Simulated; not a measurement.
# (AlN)2(MgO)2 [0001] superlattice, started as wurtzite: the cell at rest

Aim: bring (AlN)2(MgO)2 [0001] superlattice, started as wurtzite to small forces and stress, as phonons need.

Program: an electronic-structure code. Level of theory: DFT PBE, scalar-relativistic, plane waves, PAW. Results are calculated unless marked as measured.

The structure was built from a prototype and need not be the compound's stable phase.

## 1. The starting structure

Symmetry: P3m1, No. 156, trigonal system. The conventional cell has a = 3.195 Å, b = 3.195 Å, c = 10.080 Å, α = 90.00°, β = 90.00°, γ = 120.00°. Nearest to Al lie 1 N at 1.89 Å and 3 O at 1.95 Å. Nearest to Al lie 4 N at 1.89 to 1.95 Å. Nearest to Mg lie 1 O at 1.89 Å and 3 N at 1.95 Å. Mg has 4 O at 1.89 to 1.95 Å nearest. N has 4 Al at 1.89 to 1.95 Å nearest. Nearest to N lie 1 Al at 1.89 Å and 3 Mg at 1.95 Å. Farther neighbours and most contacts between anions are not listed.

## 2. A coarse first look

First a cheap look: the gap decides the mesh and the occupations, the pressure tells how far the cell has to move.

The input, input.yaml:

```yaml
crystal:
  lattice:
    - [3.195, 0.0, 0.0]
    - [-1.5975, 2.76695, 0.0]
    - [0.0, 0.0, 10.08]
  atoms:
    - { symbol: Al, position: [0.333333, 0.666667, 0.0] }
    - { symbol: Al, position: [0.666667, 0.333333, 0.25] }
    - { symbol: Mg, position: [0.333333, 0.666667, 0.5] }
    - { symbol: Mg, position: [0.666667, 0.333333, 0.75] }
    - { symbol: "N", position: [0.333333, 0.666667, 0.1875] }
    - { symbol: "N", position: [0.666667, 0.333333, 0.4375] }
    - { symbol: O, position: [0.333333, 0.666667, 0.6875] }
    - { symbol: O, position: [0.666667, 0.333333, 0.9375] }
kpoints:
  mp_grid: { grid: [6, 6, 2] }
hamiltonian:
  xc: pbe
scf:
  occupations: { method: gaussian, width: 0.1 }
output:
  forces: true
  stress: true
  eigenvalues: true
```

On the command line:

```
$ dft run input.yaml --threads 4 --pin off --max-ram 14336MiB --backend cpu --events-out ev --progress --plain --runs-dir out
```

Numbers of over 12 decimals in the logs are rounded to 6 here.

The program printed:

```text
[...]
k-point 0: bands = [... 20 lower, 5.7173, 6.5311, 7.5033, 8.8989, 8.8989, 11.2710, 12.0608, 14.6555, ... 4 higher]
  k-point 1: bands = [... 20 lower, 5.7174, 5.8079, 8.0836, 8.8989, 8.8989, 10.8391, 12.3952, 14.4427, ... 4 higher]
  k-point 2: bands = [... 20 lower, 5.4793, 6.7355, 7.7908, 8.6374, 8.7581, 11.8130, 12.8099, 13.8253, ... 4 higher]
  k-point 13: bands = [... 20 lower, 4.5622, 6.4501, 6.9797, 7.0526, 10.8585, 12.5974, 12.7193, 13.5290, ... 4 higher]
[key lines of the parts left out:]
SCF converged after 11 iterations
Free energy (F): -6832.962370 eV
Fermi energy:    8.730467 eV
P = ⅓ Tr σ = 8.1256 GPa (81.256 kbar)
```

The job ended after 1.4 s (4 threads of Arm Neoverse V1, shared host; peak memory 0.35 GiB).

Numbers from this step:

| Item | Value |
| --- | --- |
| pressure | 8.126 GPa |
| volume per atom | 11.14 Å³ |
| gap on the k-mesh | 0 eV |

The coarse mesh shows no gap and a pressure of 8.1 GPa.

## 3. Rough relaxation

The start is far from rest, so a relaxation with loose tolerances brings it close first.

input.yaml, as its differences from that of step 2:

```diff
@@ -15,3 +15,3 @@
 kpoints:
-  mp_grid: { grid: [6, 6, 2] }
+  mp_grid: { grid: [9, 9, 2] }
 hamiltonian:
@@ -24 +24,6 @@
   eigenvalues: true
+relax:
+  adjacent_minimum: "off"
+  f_tol: 0.05
+  max_steps: 80
+  cell: { stress_tol: 0.5 }
```

The program printed:

```text
[...]
Crystal: 8 atoms, lattice volume = 89.111 Å³
Basis set: ecut = 420 eV, 1761 PW (Γ), exchange–correlation on 48×48×144 points (8 copies of the dense FFT grid, shifted against one another)
Bands: 32, of which v1, the nominal top of the filled ones, is band 24 counted from 1 (23 counted from 0)
Symmetry: 6 space group operations
[...]
atoms:
    - { symbol: Al, position: [0.333333, 0.666667, -0.028569] }
    - { symbol: Al, position: [0.666667, 0.333333, 0.240235] }
    - { symbol: Mg, position: [0.333333, 0.666667, 0.461326] }
    - { symbol: Mg, position: [0.666667, 0.333333, 0.703910] }
    - { symbol: N, position: [0.333333, 0.666667, 0.192049] }
    - { symbol: N, position: [0.666667, 0.333333, 0.461473] }
    - { symbol: O, position: [0.333333, 0.666667, 0.754973] }
    - { symbol: O, position: [0.666667, 0.333333, 0.964602] }
[key lines of the parts left out:]
SCF converged after 4 iterations
Free energy (F): -6834.740273 eV
Fermi energy:    8.631029 eV
P = ⅓ Tr σ = -0.0082 GPa (-0.082 kbar)
```

Wall time 33 s (4 threads); peak memory 0.4 GiB; 2 min of CPU time.

Step by step:

```
step  energy less that of the first step (eV)  largest force component (eV/Å)  pressure (GPa)  volume (Å³)
   1                                   0.0000                          3.0659            7.94        89.11
   2                                  -0.4667                          1.9645            3.43        91.24
   3                                  -0.7748                          0.9535            1.75        92.78
   4                                  -0.9061                          0.5119            1.06        91.98
   5                                  -1.1346                          0.5495           -1.49        90.93
   6                                  -1.4209                          1.3426           -1.25        88.40
   7                                  -1.6123                          1.3788            3.37        85.36
   8                                  -1.4260                          1.9624            1.55        85.92
   9                                  -1.7392                          0.1898           -0.14        86.87
  10                                  -1.7453                          0.1787            0.67        86.52
  11                                  -1.7464                          0.1230           -0.11        86.95
  12                                  -1.7468                          0.1337           -0.07        86.88
  13                                  -1.7473                          0.0294           -0.01        86.88
 14*                                  -1.7866                          0.0293            0.56        86.88
  15                                  -1.7881                          0.0156           -0.03        87.19
 16*                                  -1.7889                          0.0157           -0.01        87.19
```

Relaxation steps marked * repeat the geometry before them on a plane-wave basis chosen anew for their cell, so energy and pressure can jump there. Relaxation step 8 was tried and not accepted.

Forces are held to the 6 operations that the run works with; a distortion that breaks them can't arise in this run.

```
     cell as run  before  after   change
           a (Å)   3.195  3.416   +6.9 %
           b (Å)   3.195  3.416   +6.9 %
           c (Å)  10.080  8.628  -14.4 %
volume (Å³/atom)   11.14  10.90   -2.2 %
```

The atoms that moved most (Å, as changes of fractional coordinates times the final cell):

```
atom     dx     dy      dz  length
  O7  0.000  0.000   0.582   0.582
 Mg4  0.000  0.000  -0.398   0.398
 Mg3  0.000  0.000  -0.334   0.334
 Al1  0.000  0.000  -0.247   0.247
  O8  0.000  0.000   0.234   0.234
  N6  0.000  0.000   0.207   0.207
 Al2  0.000  0.000  -0.084   0.084
  N5  0.000  0.000   0.039   0.039
```

The relaxed structure:

```cif
data_structure
_symmetry_space_group_name_H-M 'P 1'
_symmetry_Int_Tables_number 1
_cell_length_a 3.4159
_cell_length_b 3.4159
_cell_length_c 8.6284
_cell_angle_alpha 90.000
_cell_angle_beta 90.000
_cell_angle_gamma 120.000
_cell_volume 87.19
loop_
_atom_site_label
_atom_site_type_symbol
_atom_site_fract_x
_atom_site_fract_y
_atom_site_fract_z
_atom_site_occupancy
Al1 Al 0.33333 0.66667 0.97143 1
Al2 Al 0.66667 0.33333 0.24024 1
Mg3 Mg 0.33333 0.66667 0.46133 1
Mg4 Mg 0.66667 0.33333 0.70391 1
N5 N 0.33333 0.66667 0.19205 1
N6 N 0.66667 0.33333 0.46147 1
O7 O 0.33333 0.66667 0.75497 1
O8 O 0.66667 0.33333 0.96460 1
```

A gap read on the k-mesh alone can miss the band edges.

This step gave:

```
pressure           : -0.008204 GPa
gap on the k-mesh  : 1.932 eV
volume per atom    : 10.90 Å³
direct gap on mesh : 1.932 eV
```

In this step the volume went from 11.14 to 10.90 Å³/atom.

## 4. Bringing the structure to rest

Harmonic phonons are second derivatives at a point where the forces vanish, and they are wanted at zero stress, so atoms and cell are relaxed first.

The input, input.yaml:

```yaml
crystal:
  lattice:
    - [3.4158514017, 0.0, 0.0]
    - [-1.7079257009, 2.9582140895, 0.0]
    - [0.0, 0.0, 8.6284053392]
  atoms:
    - { symbol: Al, position: [0.3333333333, 0.6666666667, -0.0285692575] }
    - { symbol: Al, position: [0.6666666667, 0.3333333333, 0.2402354827] }
    - { symbol: Mg, position: [0.3333333333, 0.6666666667, 0.4613264006] }
    - { symbol: Mg, position: [0.6666666667, 0.3333333333, 0.7039102092] }
    - { symbol: "N", position: [0.3333333333, 0.6666666667, 0.192049373] }
    - { symbol: "N", position: [0.6666666667, 0.3333333333, 0.4614733905] }
    - { symbol: O, position: [0.3333333333, 0.6666666667, 0.754972658] }
    - { symbol: O, position: [0.6666666667, 0.3333333333, 0.9646017434] }
kpoints:
  mp_grid: { grid: [9, 9, 4] }
hamiltonian:
  xc: pbe
scf:
  occupations: { method: gaussian, width: 0.02 }
output:
  forces: true
  stress: true
  eigenvalues: true
  write_density: true
  write_potential: true
  elf: true
  volumetric_format: npy
relax:
  adjacent_minimum: "off"
  f_tol: 0.005
  max_steps: 80
  cell: { stress_tol: 0.05 }
```

The program printed:

```text
[...]
Crystal: 8 atoms, lattice volume = 87.188 Å³
Basis set: ecut = 420 eV, 1709 PW (Γ), exchange–correlation on 48×48×120 points (8 copies of the dense FFT grid, shifted against one another)
Bands: 32, of which v1, the nominal top of the filled ones, is band 24 counted from 1 (23 counted from 0)
Symmetry: 6 space group operations
[...]
k-points: 43 of 324 (time reversal used)
[...]
SCF iter   1: F=—  HF=-6834.742198 eV  |F-HF|=—  |Δ(HF+E_count)|=         —  Δρ=1.82e-3  dr2=5.86e-3  ethr=1.77e-3  ⟨swp⟩=6.5  Hψ=6527  notcnv=0  defer=1
[...]
SCF iter   7: F=-6834.740711 eV  HF=-6834.740711 eV  |F-HF|=1.11e-8  |Δ(HF+E_count)|=   7.71e-8  Δρ=1.00e-5  dr2=9.32e-8  ethr=2.08e-10  ⟨swp⟩=13.7  Hψ=10193  notcnv=0
SCF 1 converged in 7 iterations: F = -6834.740711 eV  dr2 = 9.32e-8
[...]
relax step   1: F+E_penalty+E_count = -6834.74071099 eV  Δ(F+E_penalty+E_count) = +0.000e0 eV  max|allowed force component| = 1.503e-2 eV/Å  Δτ_max = 0.0000 Å  P = -0.005 GPa  Ω = 87.188 Å³  (7 SCF iters, dr2 threshold 1.00e-7 eV, accepted)
Crystal: 8 atoms, lattice volume = 87.186 Å³
[...]
SCF iter   4: F=-6834.740812 eV  HF=-6834.740812 eV  |F-HF|=1.48e-8  |Δ(HF+E_count)|=   9.04e-8  Δρ=6.15e-6  dr2=3.45e-8  ethr=4.60e-10  ⟨swp⟩=9.2  Hψ=8522  notcnv=0
SCF 2 converged in 4 iterations: F = -6834.740812 eV  dr2 = 3.45e-8
relax step   2: F+E_penalty+E_count = -6834.74081234 eV  Δ(F+E_penalty+E_count) = -1.014e-4 eV  max|allowed force component| = 1.625e-2 eV/Å  Δτ_max = 0.0008 Å  P = +0.000 GPa  Ω = 87.186 Å³  energy of the carried Pulay correction = +8.722e-6 eV  (4 SCF iters, dr2 threshold 2.21e-7 eV, accepted)
Crystal: 8 atoms, lattice volume = 87.177 Å³
[...]
SCF iter   5: F=-6834.740959 eV  HF=-6834.740959 eV  |F-HF|=2.60e-8  |Δ(HF+E_count)|=   1.03e-8  Δρ=8.53e-6  dr2=5.50e-8  ethr=2.80e-10  ⟨swp⟩=8.5  Hψ=8339  notcnv=0
SCF 3 converged in 5 iterations: F = -6834.740959 eV  dr2 = 5.50e-8
relax step   3: F+E_penalty+E_count = -6834.74095888 eV  Δ(F+E_penalty+E_count) = -1.465e-4 eV  max|allowed force component| = 1.955e-2 eV/Å  Δτ_max = 0.0015 Å  P = +0.045 GPa  Ω = 87.177 Å³  energy of the carried Pulay correction = +3.407e-5 eV  (5 SCF iters, dr2 threshold 1.34e-7 eV, accepted)
[...]
relax step   4: F+E_penalty+E_count = -6834.74087854 eV  Δ(F+E_penalty+E_count) = +8.034e-5 eV  max|allowed force component| = 1.225e-2 eV/Å  Δτ_max = 0.0011 Å  P = -0.024 GPa  Ω = 87.209 Å³  energy of the carried Pulay correction = -6.332e-5 eV  (5 SCF iters, dr2 threshold 2.69e-8 eV, accepted)
[...]
relax step   5: F+E_penalty+E_count = -6834.74092561 eV  Δ(F+E_penalty+E_count) = -4.707e-5 eV  max|allowed force component| = 3.823e-3 eV/Å  Δτ_max = 0.0006 Å  P = +0.004 GPa  Ω = 87.196 Å³  energy of the carried Pulay correction = -2.410e-5 eV  (5 SCF iters, dr2 threshold 9.38e-9 eV, accepted)
[...]
SCF iter   6: F=-6834.740842 eV  HF=-6834.740842 eV  |F-HF|=3.64e-12  |Δ(HF+E_count)|=  2.18e-11  Δρ=2.30e-7  dr2=3.26e-11  ethr=1.00e-12  ⟨swp⟩=5.8  Hψ=5651  notcnv=0
SCF 6 converged in 6 iterations: F = -6834.740842 eV  dr2 = 3.26e-11
relax step   6: F+E_penalty+E_count = -6834.74084167 eV  Δ(F+E_penalty+E_count) = +8.394e-5 eV  max|allowed force component| = 3.839e-3 eV/Å  Δτ_max = 0.0000 Å  P = +0.004 GPa  Ω = 87.196 Å³  stress off target by 2.81e-2 GPa  SCF on the basis re-selected at this cell (its energy is not comparable with the rows above)  (6 SCF iters)
basis re-selected at this cell: Δ(F+E_penalty+E_count) = +8.394e-5 eV, ΔP = -0.001 GPa vs the last step (what re-selecting the basis moved, of the pressure what is left beyond the Pulay correction that the steps carried, after the strain that the cell walked since its last selection, with what the two solves' SCF thresholds leave and, on support functions, any second-order correction that the steps lacked; it is no m [...]
SCF converged after 6 iterations
Free energy (F): -6834.740842 eV
[...]
Internal energy: -6834.740842 eV  (E = F + TS)
E sigma→0 (E₀):  -6834.740842 eV
Fermi energy:    8.626256 eV
[...]
--- Forces (eV/Å), atoms counted from 1 ---
  atom   1  Al    -0.00000000     0.00000000    -0.00357641
  atom   2  Al     0.00000000    -0.00000000    -0.00194529
  atom   3  Mg    -0.00000000     0.00000000    -0.00207780
  atom   4  Mg     0.00000000    -0.00000000    -0.00380511
  atom   5  N      0.00000000     0.00000000     0.00099352
  atom   6  N     -0.00000000     0.00000000     0.00355846
  atom   7  O     -0.00000000     0.00000000     0.00302502
  atom   8  O      0.00000000    -0.00000000     0.00384083
  max |Σ_I F_I| component: 1.32e-5 eV/Å
--- Stress (GPa, compression-positive) ---
       -0.008604       0.000000      -0.000000
        0.000000      -0.008604       0.000000
       -0.000000       0.000000       0.028066
  P = ⅓ Tr σ = 0.0036 GPa (0.036 kbar)
--- Band table (eV; the first three rows and the last of 43) ---
  k-point 0: bands = [... 20 lower, 5.9441, 6.7995, 7.6621, 7.6621, 9.5900, 12.3390, 12.8594, 14.2093, ... 4 higher]
  k-point 1: bands = [... 20 lower, 5.9454, 6.4302, 7.6620, 7.6620, 9.9459, 11.9239, 12.8841, 14.5585, ... 4 higher]
  k-point 2: bands = [... 20 lower, 5.9470, 5.9470, 7.6622, 7.6622, 10.4042, 11.4367, 12.9033, 14.8974, ... 4 higher]
  k-point 42: bands = [... 20 lower, 5.2884, 5.9734, 6.3527, 6.7551, 13.1535, 13.3021, 14.5628, 15.0062, ... 4 higher]
--- Relaxed structure (5 steps of the walk, 5 accepted, 1 SCFs on fresh bases) ---
[...]
cell:  # Å, volume = 87.1964 Å³
    - [3.418908, 2.8893297965506957e-11, 1.7563165550141675e-19]
    - [-1.709454, 2.960862, 0]
    - [4.436437467061471e-19, 0, 8.613762]
  atoms:
    - { symbol: Al, position: [0.333333, 0.666667, -0.028516] }
    - { symbol: Al, position: [0.666667, 0.333333, 0.239989] }
    - { symbol: Mg, position: [0.333333, 0.666667, 0.461016] }
    - { symbol: Mg, position: [0.666667, 0.333333, 0.703937] }
    - { symbol: N, position: [0.333333, 0.666667, 0.192232] }
    - { symbol: N, position: [0.666667, 0.333333, 0.461439] }
    - { symbol: O, position: [0.333333, 0.666667, 0.755052] }
    - { symbol: O, position: [0.666667, 0.333333, 0.964851] }
```

Run time: 18 s. Hardware: 4 threads; peak memory 0.43 GiB.

Relaxation path:

```
step  energy less that of the first step (eV)  largest force component (eV/Å)  pressure (GPa)  volume (Å³)
   1                                   0.0000                          0.0150           -0.01        87.19
   2                                  -0.0001                          0.0163            0.00        87.19
   3                                  -0.0002                          0.0196            0.05        87.18
   4                                  -0.0002                          0.0123           -0.02        87.21
   5                                  -0.0002                          0.0038            0.00        87.20
  6*                                  -0.0001                          0.0038            0.00        87.20
```

Relaxation steps marked * repeat the geometry before them on a plane-wave basis chosen anew for their cell, so energy and pressure can jump there.

Forces are held to the 6 operations that the run works with; a distortion that breaks them can't arise in this run.

```
conventional cell, symmetrised  before  after  change
                         a (Å)   3.416  3.419  +0.1 %
                         b (Å)   3.416  3.419  +0.1 %
                         c (Å)   8.628  8.614  -0.2 %
              volume (Å³/atom)   10.90  10.90  +0.0 %
```

Final coordinates:

```
Al Mg N O
1.0
     3.41891    0.00000    0.00000
    -1.70945    2.96086    0.00000
     0.00000    0.00000    8.61376
Al Mg N O
2 2 2 2
Cartesian
  0.0000 1.9739 -0.2456
  1.7095 0.9870 2.0672
  0.0000 1.9739 3.9711
  1.7095 0.9870 6.0635
  0.0000 1.9739 1.6558
  1.7095 0.9870 3.9747
  0.0000 1.9739 6.5038
  1.7095 0.9870 8.3110
```

Numbers from this step:

| Item | Value |
| --- | --- |
| pressure | 0.003619 GPa |
| gap on the k-mesh | 1.928 eV |
| direct gap on mesh | 1.928 eV |

Electrostatic potential energy in the ac plane at fractional y = 0.333, with atoms of Al and Mg and N and O within 0.2 Å of it. With pseudopotentials it is smooth inside the atoms' cores, unlike the true potential.

Ten even steps from '_' (-51 eV) to '@' (10 eV), each cell a mean:
```
%%%%%%%%%%@@%%==::__..--##@@
@@%%%%%%@@@@@@**--::--++%%@@
@@@@@@@@@@@@@@@@%%####@@@@@@
@@@@@@@@@@@@@@@@@@@@@@@@@@@@
@@@@@@@@@@@@@@%%%%####%%@@@@
@@@@@@@@@@@@%%**--::::++##%%
@@@@@@@@@@@@##--______..++%%
@@@@@@@@@@@@##==______::**%%
@@@@@@@@@@@@%%##++====**%%@@
@@@@@@@@@@@@@@@@%%%%%%@@@@@@
@@@@@@@@@@@@@@@@@@%%%%@@@@@@
@@@@@@@@@@@@@@##==::--**@@@@
@@@@@@@@@@@@@@==..____--##@@
@@@@@@@@@@@@@@**::....++%%@@
@@@@@@@@@@@@@@@@##**##%%@@@@
@@@@@@@@@@@@@@%%%%##%%%%@@@@
@@@@@@@@@@@@%%############%%
@@@@@@@@@@%%####%%%%%%##**%%
@@@@@@@@@@%%####%%%%%%##**%%
@@@@@@@@@@@@%%##**##****##%%
@@@@@@@@@@@@@@%%%%####%%@@@@
@@@@@@@@@@@@@@@@@@@@@@@@@@@@
@@@@@@@@@@@@@@@@%%%%%%@@@@@@
@@%%%%%%%%@@@@##==----++%%@@
```
Columns run along a (3.4 Å; values clipped at the 3rd and 97th percentile), rows up along c (8.6 Å). Atoms in or near the plane, at fractional coordinates: Al at (0.67, 0.24), Mg at (0.67, 0.70), N at (0.67, 0.46), O at (0.67, 0.96).

Valence density in the ac plane at fractional y = 0.333, with atoms of Al and Mg and N and O within 0.2 Å of it. It is the smooth field of the valence electrons, not physical close to the nuclei.

Ten steps, logarithmic in the rise over the least value, from '0' (0 e/Å³) to '9' (25 e/Å³), each cell a mean:
```
10000135677542
00000124566531
00000012343211
00000001111100
01110000111000
11111002566310
01111015899731
00000015898620
00000002454200
00000001111100
00000012233211
00000123455431
10000134555532
10000124555432
00000112343321
00000011222110
00000000000000
11111100000000
11111110000001
11111110000001
11111000000000
00000000111100
00000012333211
00000124566431
```
Columns run along a (3.4 Å), rows up along c (8.6 Å). Atoms in or near the plane, at fractional coordinates: Al at (0.67, 0.24), Mg at (0.67, 0.70), N at (0.67, 0.46), O at (0.67, 0.96).

ELF in the ac plane at fractional y = 0.333, with atoms of Al and Mg and N and O within 0.2 Å of it. It is the smooth field of the valence electrons, not physical close to the nuclei.

Ten even steps from '0' (0.02) to '9' (0.83), each cell a mean:
```
52014799735998
41013589988997
11111248999863
12331112454311
35664200000001
57776201344201
47775104423420
14442003433410
01111001232100
10001233333333
41002689999987
51003799878999
40002799512899
40002799756998
31002589999987
21011357888864
22322222222222
66666530000014
88888750000037
77777751000136
45665421111123
23432112454311
11111237899752
31012589989996
```
Columns run along a (3.4 Å), rows up along c (8.6 Å). Atoms in or near the plane, at fractional coordinates: Al at (0.67, 0.24), Mg at (0.67, 0.70), N at (0.67, 0.46), O at (0.67, 0.96).

In this step the volume went from 10.90 to 10.90 Å³/atom.

[end of part 1 of 2]

[Logs are printed without paths, hosts, clocks, repeated set-up lines and the standing remarks that a program may print on its own settings, such as how far it seeks lower states.]

[Hosts, paths, dates, database ids (printed as entryN), source tags and the programs' standing remarks are cut or masked in the printed files.]
